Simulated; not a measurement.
**What other settings do to the phonons of (NaCl)2(CaS)2 [001] superlattice, started as rocksalt type**

Wanted: the effect of changed and faulty phonon settings on (NaCl)2(CaS)2 [001] superlattice, started as rocksalt type.

Calculated with an electronic-structure code; DFT PBE, scalar-relativistic, plane waves, PAW.

The structure was built from a prototype and need not be the compound's stable phase.

**1. Set-up**

It takes space group P4/nmm (No. 129, tetragonal). The conventional cell has a = 4.025 Å, b = 4.025 Å, c = 11.457 Å, α = 90.00°, β = 90.00°, γ = 90.00°. Ca has 5 S at 2.83 to 2.85 Å and 1 Cl at 2.92 Å nearest. Cl has 5 Na at 2.85 to 2.88 Å and 1 Ca at 2.92 Å nearest. Na has 1 S at 2.83 Å and 5 Cl at 2.85 to 2.88 Å nearest. Nearest to S lie 1 Na at 2.83 Å and 5 Ca at 2.83 to 2.85 Å. Farther neighbours and most contacts between anions are not listed.

**2. Linear response at the zone centre**

The cell comes from relaxations at this level that are not shown. The zone centre is the only wavevector solved here; it holds the modes that light can see, as far as symmetry allows. The response to a homogeneous field gives the Born charges and the dielectric tensor, and its change with displacement the Raman tensors.

Input file input.yaml:

```yaml
crystal:
  lattice:
    - [2.846447238, 2.846447238, 0.0]
    - [-2.846447238, 2.846447238, 0.0]
    - [0.0, 0.0, 11.4570135872]
  atoms:
    - { symbol: Ca, position: [0.0, 0.0, 0.5030702263] }
    - { symbol: Ca, position: [0.5, 0.5, 0.7469297737] }
    - { symbol: Cl, position: [0.5, 0.5, 0.0017331928] }
    - { symbol: Cl, position: [1.0, 0.0, 0.2482668072] }
    - { symbol: Na, position: [0.0, 0.0, -0.0030589212] }
    - { symbol: Na, position: [0.5, 0.5, 0.2530589212] }
    - { symbol: S, position: [0.5, 0.5, 0.4997952801] }
    - { symbol: S, position: [1.0, 0.0, 0.7502047199] }
kpoints:
  mp_grid: { grid: [8, 8, 2] }
hamiltonian:
  xc: pbe
scf:
  occupations: { method: fixed }
output:
  eigenvalues: true
phonons:
  method: dfpt
  dielectric: true
  rigid_motions: translations
  raman: true
```

On the command line:

```bash
dft run input.yaml --threads 8 --pin off --max-ram 14336MiB --backend cpu --events-out ev --progress --plain --runs-dir out
```

Numbers of over 12 decimals in the logs are rounded to 6 here.

The program printed:

```text
Engine: dft, aarch64-unknown-linux-gnu
Pseudopotentials: kind: paw
Pseudopotential: Ca, paw, valence charge 10, recommended cutoff 420 eV (normal), Ca.paw
Pseudopotential: Cl, paw, valence charge 7, recommended cutoff 420 eV (normal), Cl.paw
Pseudopotential: Na, paw, valence charge 9, recommended cutoff 420 eV (normal), Na.paw
Pseudopotential: S, paw, valence charge 6, recommended cutoff 420 eV (normal), S.paw
Functional definition: PBE
  parameter kappa = 0.804
  parameter beta = 0.066725
  exchange = pbe_x(kappa = kappa, mu = beta*pi^2/3)
  correlation = pbe_c(beta = beta)
Crystal: 8 atoms, lattice volume = 185.655 Å³
Basis set: ecut = 420 eV, 3647 PW (Γ), exchange–correlation on 60×60×160 points (8 copies of the dense FFT grid, shifted against one another)
Bands: 40, of which v1, the nominal top of the filled ones, is band 32 counted from 1 (31 counted from 0)
Symmetry: 16 space group operations
k-points: 42 of 128 (irreducible under 2 space group operations, time reversal used)
Non-local potential: Ca, projectors of the file, l = 0: 3, l = 1: 2, l = 2: 2
Non-local potential: Cl, projectors of the file, l = 0: 2, l = 1: 2, l = 2: 2
Non-local potential: Na, projectors of the file, l = 0: 3, l = 1: 2, l = 2: 1
Non-local potential: S, projectors of the file, l = 0: 2, l = 1: 2, l = 2: 2
PAW form: soft (Blöchl's): semilocal exchange-correlation on the pseudo side does not see the compensation charge
PAW one-centre angular grid: Ca, 110 points (default); XC on 64 Gauss nodes
PAW one-centre angular grid: Cl, 110 points (default); XC on 64 Gauss nodes
PAW one-centre angular grid: Na, 110 points (default); XC on 64 Gauss nodes
PAW one-centre angular grid: S, 110 points (default); XC on 64 Gauss nodes
Initial density: superposition of atomic densities (neutral atoms: chi_scale 0, normalization atom), corrected by the library's trained network
Initial wavefunctions: pseudopotential atomic-orbital guess
Functional: x = pbe(κ = 0.804, μ = 0.219515), c = pbe(β = 0.066725)
SCF iter   1: F=—  HF=-10585.455104 eV  |F-HF|=—  |Δ(HF+E_count)|=         —  Δρ=4.31e-4  dr2=1.29e-3  ethr=1.77e-3  ⟨swp⟩=5.4  Hψ=6758  notcnv=0  defer=232
preconditioner: auto → Resta (q_TF=auto, 2.285 Å⁻¹)  ε∞=3.4  [insulator: Δε(μ)=2.800 eV  Ē_g=10.043 eV  n_scr=48 (ndim 8)  ℏωp=15.4 eV  f_vac=0.010  ε∞_Penn≈3.4]
SCF iter   2: F=—  HF=-10585.454611 eV  |F-HF|=—  |Δ(HF+E_count)|=   4.93e-4  Δρ=2.73e-4  dr2=6.07e-4  ethr=2.01e-6  ⟨swp⟩=2.9  Hψ=3061  notcnv=0  defer=250
SCF iter   3: F=—  HF=-10585.454554 eV  |F-HF|=—  |Δ(HF+E_count)|=   5.67e-5  Δρ=1.31e-4  dr2=1.03e-4  ethr=9.49e-7  ⟨swp⟩=2.8  Hψ=2290  notcnv=0  defer=252
SCF iter   4: F=—  HF=-10585.454533 eV  |F-HF|=—  |Δ(HF+E_count)|=   2.13e-5  Δρ=4.74e-5  dr2=6.26e-6  ethr=1.61e-7  ⟨swp⟩=2.0  Hψ=1911  notcnv=0  defer=245
SCF iter   5: F=—  HF=-10585.454524 eV  |F-HF|=—  |Δ(HF+E_count)|=   9.37e-6  Δρ=1.23e-5  dr2=4.55e-7  ethr=9.78e-9  ⟨swp⟩=2.2  Hψ=2129  notcnv=0  defer=233
SCF iter   6: F=—  HF=-10585.454527 eV  |F-HF|=—  |Δ(HF+E_count)|=   3.36e-6  Δρ=4.21e-6  dr2=2.83e-8  ethr=7.11e-10  ⟨swp⟩=2.0  Hψ=2592  notcnv=0  defer=219
SCF iter   7: F=—  HF=-10585.454527 eV  |F-HF|=—  |Δ(HF+E_count)|=   2.58e-9  Δρ=9.31e-7  dr2=1.65e-9  ethr=4.42e-11  ⟨swp⟩=2.0  Hψ=2404  notcnv=0  defer=219
SCF iter   8: F=—  HF=-10585.454527 eV  |F-HF|=—  |Δ(HF+E_count)|=   2.54e-9  Δρ=2.32e-7  dr2=1.29e-10  ethr=2.58e-12  ⟨swp⟩=2.0  Hψ=2178  notcnv=0  defer=219
SCF iter   9: F=-10585.454527 eV  HF=-10585.454527 eV  |F-HF|=0.00e0  |Δ(HF+E_count)|=  2.73e-11  Δρ=6.80e-8  dr2=1.80e-11  ethr=1.00e-12  ⟨swp⟩=17.0  Hψ=11450  notcnv=0
SCF 1 converged in 9 iterations: F = -10585.454527 eV  dr2 = 1.80e-11
  greatest PAW one-centre occupation: 0.999 electrons in one spin orbital (limit 2), on the Na atom at site 5 (counted from 0), in its partial waves of l = 0
DFPT response loops at Γ: preconditioner auto → Resta (q_TF=auto, 2.285 Å⁻¹)  ε∞=4.6 (no band partly filled); β = 1.00, the filter's whole step (`scf.mixing.beta` (0.50) is not read by the response loops at its default; to damp them type it under 1.00, their step now; it binds the ground state too); Broyden in place of MSR1
── the response to a field inside a basis, on 10×10×4 k-points: an SCF that follows is theirs, and a resumed run solves both again ──
Bands: 33, of which v1, the nominal top of the filled ones, is band 32 counted from 1 (31 counted from 0)
k-points: 30 of 400
Initial density: handed on by an earlier stage of this run
Initial wavefunctions: pseudopotential atomic-orbital guess (no wavefunctions were taken with the density)
Eigensolver: Dense (30 Hₖ)
SCF iter   1: F=—  HF=-10585.350812 eV  |F-HF|=—  |Δ(HF+E_count)|=         —  Δρ=3.40e-4  dr2=5.50e-5  ethr=1.00e-1
preconditioner: auto → Resta (q_TF=auto, 2.285 Å⁻¹)  ε∞=4.2  [insulator: Δε(μ)=2.990 eV  Ē_g=8.644 eV  n_scr=48 (ndim 8)  ℏωp=15.4 eV  f_vac=0.010  ε∞_Penn≈4.2]
SCF iter   2: F=—  HF=-10585.350864 eV  |F-HF|=—  |Δ(HF+E_count)|=   5.13e-5  Δρ=1.80e-4  dr2=1.65e-5  ethr=8.60e-8
SCF iter   3: F=—  HF=-10585.350887 eV  |F-HF|=—  |Δ(HF+E_count)|=   2.30e-5  Δρ=1.51e-5  dr2=2.79e-7  ethr=2.58e-8
SCF iter   4: F=—  HF=-10585.350887 eV  |F-HF|=—  |Δ(HF+E_count)|=   1.27e-7  Δρ=3.67e-6  dr2=2.49e-8  ethr=4.37e-10
SCF iter   5: F=—  HF=-10585.350887 eV  |F-HF|=—  |Δ(HF+E_count)|=   2.00e-8  Δρ=8.28e-7  dr2=1.42e-9  ethr=3.88e-11
SCF iter   6: F=—  HF=-10585.350887 eV  |F-HF|=—  |Δ(HF+E_count)|=   1.09e-9  Δρ=2.37e-7  dr2=1.12e-10  ethr=2.22e-12
SCF iter   7: F=-10585.350887 eV  HF=-10585.350887 eV  |F-HF|=3.64e-12  |Δ(HF+E_count)|=  1.16e-10  Δρ=6.79e-8  dr2=7.64e-12  ethr=1.00e-12
SCF 1 converged in 7 iterations: F = -10585.350887 eV  dr2 = 7.64e-12
DFPT response loops at Γ: preconditioner auto → Resta (q_TF=auto, 2.285 Å⁻¹)  ε∞=4.5 (no band partly filled); β = 1.00, the filter's whole step (`scf.mixing.beta` (0.50) is not read by the response loops at its default; to damp them type it under 1.00, their step now; it binds the ground state too); Broyden in place of MSR1
DFPT response loops at Γ: mixed as the last ones told, above
SCF converged after 9 iterations
Free energy (F): -10585.454527 eV
Harris-Foulkes:  -10585.454527 eV  (|F-HF|=0.00e0)
Internal energy: -10585.454527 eV  (E = F + TS)
E sigma→0 (E₀):  -10585.454527 eV
Fermi energy:    4.318264 eV
--- Per-component energies (eV) ---
  E_band       = -748.734504
  E_kinetic    = 1337.838629
  E_local      = -4745.339951  (includes V_loc(G=0)·N_el)
  E_nonlocal   = 470.376560
  E_hartree    = 1634.231847
  E_xc         = -765.697057
  E_vxc        = -867.690345  (∫ρ·V_xc dr)
[...]
ASR residual per site (eV/Å²): 1.38e-4 1.38e-4 4.82e-4 4.82e-4 1.46e-3 1.46e-3 3.63e-4 3.63e-4
  Γ frequencies (cm⁻¹): 0.00 0.00 0.00 71.80 71.80 72.58 72.58 106.48 106.48 135.29 142.04 157.33 157.33 157.66 161.31 161.31 169.36 208.17 218.21 218.21 221.99 221.99 242.00 260.76
  ε∞ (high-frequency dielectric tensor):
        3.769338    -0.000000    -0.000000
       -0.000000     3.769338     0.000000
       -0.000000     0.000000     3.318313
  ε⁰ (static dielectric tensor: ions relaxed, cell fixed):
        9.406929    -0.000000     0.000000
       -0.000000     9.406929    -0.000000
        0.000000    -0.000000     8.753291
  ε⁰ − ε∞ (ionic part):
        5.637591    -0.000000     0.000000
       -0.000000     5.637591    -0.000000
        0.000000    -0.000000     5.434978
  softest optical mode at Γ: 71.80 cm⁻¹; the repairs (sum rule, projections) moved no ω² at Γ by more than (4.52 cm⁻¹)²
  Born effective charges Z* (e; rows j = field, columns β = displacement):
    site 0:
         2.43873   -0.00000   -0.00000
        -0.00000    2.43873    0.00000
        -0.00000    0.00000    1.77914
    site 1:
         2.43873   -0.00000   -0.00000
        -0.00000    2.43873    0.00000
        -0.00000    0.00000    1.77914
    site 2:
        -1.09550    0.00000    0.00000
         0.00000   -1.09550   -0.00000
         0.00000   -0.00000   -1.58141
    site 3:
        -1.09550    0.00000    0.00000
         0.00000   -1.09550   -0.00000
         0.00000   -0.00000   -1.58141
    site 4:
         1.07734   -0.00000   -0.00000
        -0.00000    1.07734    0.00000
        -0.00000    0.00000    1.32889
    site 5:
         1.07734   -0.00000   -0.00000
        -0.00000    1.07734    0.00000
        -0.00000    0.00000    1.32889
    site 6:
        -2.42057   -0.00000    0.00000
         0.00000   -2.42057    0.00000
         0.00000    0.00000   -1.52662
    site 7:
        -2.42057   -0.00000    0.00000
         0.00000   -2.42057   -0.00000
        -0.00000    0.00000   -1.52662
  Z* charge neutrality: 1.836e-2 e pre-enforcement
  solved inside a basis spanned on kpoints, on 10×10×4 k-points: ε∞ is read to err by 1.6e-2, Z* by 1.4e-2 e (field_mesh: kpoints solves on kpoints); Z* is corrected for what the basis lacks
  Raman tensors (in the event stream and the table raman_tensors.tsv): an entry may err by 7.7e-2 Å², one of the second-order susceptibility by 1.3e-18 pm/V (basis, points and sum rule); their sum over the sites missed zero by 5.551e-16 Å² ahead of its enforcement
  optical modes at Γ without the LO–TO term, one row a degenerate level:
      ω (cm⁻¹)  modes    IR ((D/Å)²/amu)  static Raman (Å⁴/amu)  depolarisation
         71.80      2             0.0000                 0.1995           0.750
         72.58      2             0.0058                 0.0000               —
        106.48      2             0.0000                 0.0104           0.750
        135.29      1             3.2509                 0.0000               —
        142.04      1             0.0000                 6.7200           0.000
        157.33      2             9.0320                 0.0000               —
        157.66      1             0.0000                 0.1265           0.000
        161.31      2             0.0000                 0.2270           0.750
        169.36      1             6.9627                 0.0000               —
        208.17      1             0.0000                10.3450           0.009
        218.21      2            29.3050                 0.0000               —
        221.99      2             0.0000                 0.0965           0.750
        242.00      1             0.0000                 1.4246           0.095
        260.76      1             3.5842                 0.0000               —
  optical modes at Γ + LO–TO along q̂ = [1.0000, 0.0000, 0.0000]:
      ω (cm⁻¹)  modes    IR ((D/Å)²/amu)  static Raman (Å⁴/amu)  depolarisation
         71.80      2             0.0000                 0.1995           0.750
         72.58      1             0.0029                 0.0000               —
         72.60      1             0.0004                 0.0000               —
        106.48      2             0.0000                 0.0104           0.750
        135.29      1             3.2509                 0.0000               —
        142.04      1             0.0000                 6.7200           0.000
        157.33      1             4.5160                 0.0000               —
        157.66      1             0.0000                 0.1265           0.000
        161.31      2             0.0000                 0.2270           0.750
        169.36      1             6.9627                 0.0000               —
        169.79      1             0.3435                 0.0000               —
        208.17      1             0.0000                10.3450           0.009
        218.21      1            14.6525                 0.0000               —
        221.99      2             0.0000                 0.0965           0.750
        242.00      1             0.0000                 1.4246           0.095
        260.76      1             3.5842                 0.0000               —
        319.32      1            18.8275                 0.0000               —
  optical modes at Γ + LO–TO along q̂ = [0.0000, 1.0000, 0.0000]:
      ω (cm⁻¹)  modes    IR ((D/Å)²/amu)  static Raman (Å⁴/amu)  depolarisation
         71.80      2             0.0000                 0.1995           0.750
         72.58      1             0.0029                 0.0000               —
         72.60      1             0.0004                 0.0000               —
        106.48      2             0.0000                 0.0104           0.750
        135.29      1             3.2509                 0.0000               —
        142.04      1             0.0000                 6.7200           0.000
        157.33      1             4.5160                 0.0000               —
        157.66      1             0.0000                 0.1265           0.000
        161.31      2             0.0000                 0.2270           0.750
        169.36      1             6.9627                 0.0000               —
        169.79      1             0.3435                 0.0000               —
        208.17      1             0.0000                10.3450           0.009
        218.21      1            14.6525                 0.0000               —
        221.99      2             0.0000                 0.0965           0.750
        242.00      1             0.0000                 1.4246           0.095
        260.76      1             3.5842                 0.0000               —
        319.32      1            18.8275                 0.0000               —
  optical modes at Γ + LO–TO along q̂ = [0.0000, 0.0000, 1.0000]:
      ω (cm⁻¹)  modes    IR ((D/Å)²/amu)  static Raman (Å⁴/amu)  depolarisation
         71.80      2             0.0000                 0.1995           0.750
         72.58      2             0.0058                 0.0000               —
        106.48      2             0.0000                 0.0104           0.750
        142.04      1             0.0000                 6.7200           0.000
        144.52      1             0.1383                 0.0000               —
        157.33      2             9.0320                 0.0000               —
        157.66      1             0.0000                 0.1265           0.000
        161.31      2             0.0000                 0.2270           0.750
        208.17      1             0.0000                10.3450           0.009
        218.21      2            29.3050                 0.0000               —
        219.22      1             2.6710                 0.0000               —
        221.99      2             0.0000                 0.0965           0.750
        242.00      1             0.0000                 1.4246           0.095
        306.27      1            10.9886                 0.0000               —
```

Elapsed: 4 min, on 8 threads of Arm Neoverse V2, shared host; peak memory 2.7 GiB; 29 min of CPU time.

The column dr2 measures how far the density is from self-consistency, as an energy; F and HF (Harris–Foulkes) agree once it is small.

Numbers from this step:

| Item | Value |
| --- | --- |
| gap on the k-mesh | 2.805 eV |
| volume per atom | 23.21 Å³ |
| sum-rule residual before enforcement | 0.001464 eV/Å² |
| miss of the charge sum rule | 0.01836 e |
| estimated error of the dielectric tensor | 0.01577 |
| estimated error of the Born charges | 0.01417 e |
| point group | 4/mmm |
| highest optical mode at the zone centre (no LO-TO term) | 260.8 cm⁻¹ |
| lowest optical zone-centre mode | 71.8 cm⁻¹ |
| mean high-frequency dielectric constant | 3.619 |
| largest Born charge (third of the trace) | 2.219 e |
| mean static dielectric constant | 9.189 |
| top of the zone-centre spectrum with the field | 319.3 cm⁻¹ |

Without the LO-TO term. Patterns of degenerate modes are one choice out of their space. The modes at Γ (shares of kinetic energy by element, %):

```tsv
mode	frequency (cm⁻¹)	symmetry	Ca %	Cl %	Na %	S %
1	0.0	acoustic	31	27	18	25
2	0.0	acoustic	31	27	18	25
3	0.0	acoustic	31	27	18	25
4	71.8	Eg	7	49	38	5
5	71.8	Eg	7	49	38	5
6	72.6	Eu	26	31	24	18
7	72.6	Eu	26	31	24	18
8	106.5	Eg	54	6	7	34
9	106.5	Eg	54	6	7	34
10	135.3	A2u	33	59	1	7
11	142.0	A1g	11	50	33	6
12	157.3	Eu	0	41	58	0
13	157.3	Eu	0	41	58	0
14	157.7	A1g	24	19	47	9
15	161.3	Eg	0	45	55	0
16	161.3	Eg	0	45	55	0
17	169.4	A2u	1	10	79	10
18	208.2	A1g	57	27	0	15
19	218.2	Eu	43	0	0	57
20	218.2	Eu	43	0	0	57
21	222.0	Eg	39	0	0	61
22	222.0	Eg	39	0	0	61
23	242.0	A1g	8	4	20	69
24	260.8	A2u	35	4	2	58
```

Displacements in mode 4 (71.8 cm⁻¹), the largest set to 1:
```
Ca1 -0.03 -0.33  0.00
Ca2  0.03  0.33  0.00
Cl3  0.09  0.91  0.00
Cl4 -0.09 -0.91  0.00
Na5  0.10  1.00  0.00
Na6 -0.10 -1.00  0.00
S7  -0.03 -0.32  0.00
S8   0.03  0.32  0.00
```

Displacements in mode 24 (260.8 cm⁻¹), the largest set to 1:
```
Ca1  0.00  0.00 -0.70
Ca2  0.00  0.00 -0.70
Cl3  0.00  0.00 -0.26
Cl4  0.00  0.00 -0.26
Na5  0.00  0.00  0.22
Na6  0.00  0.00  0.22
S7   0.00  0.00  1.00
S8   0.00  0.00  1.00
```

Before it was imposed, the acoustic sum rule was missed by 0.0015 eV/Å² and the charge sum rule by 0.018 e. Small misses are needed for a sound result but don't prove that mesh and cutoff are converged. The lowest optical mode is real, 71.8 cm⁻¹.

[end of part 1 of 2]

[Logs are printed without paths, hosts, clocks, repeated set-up lines and the standing remarks that a program may print on its own settings, such as how far it seeks lower states.]

[Hosts, paths, dates, database ids (printed as entryN), source tags and the programs' standing remarks are cut or masked in the printed files.]
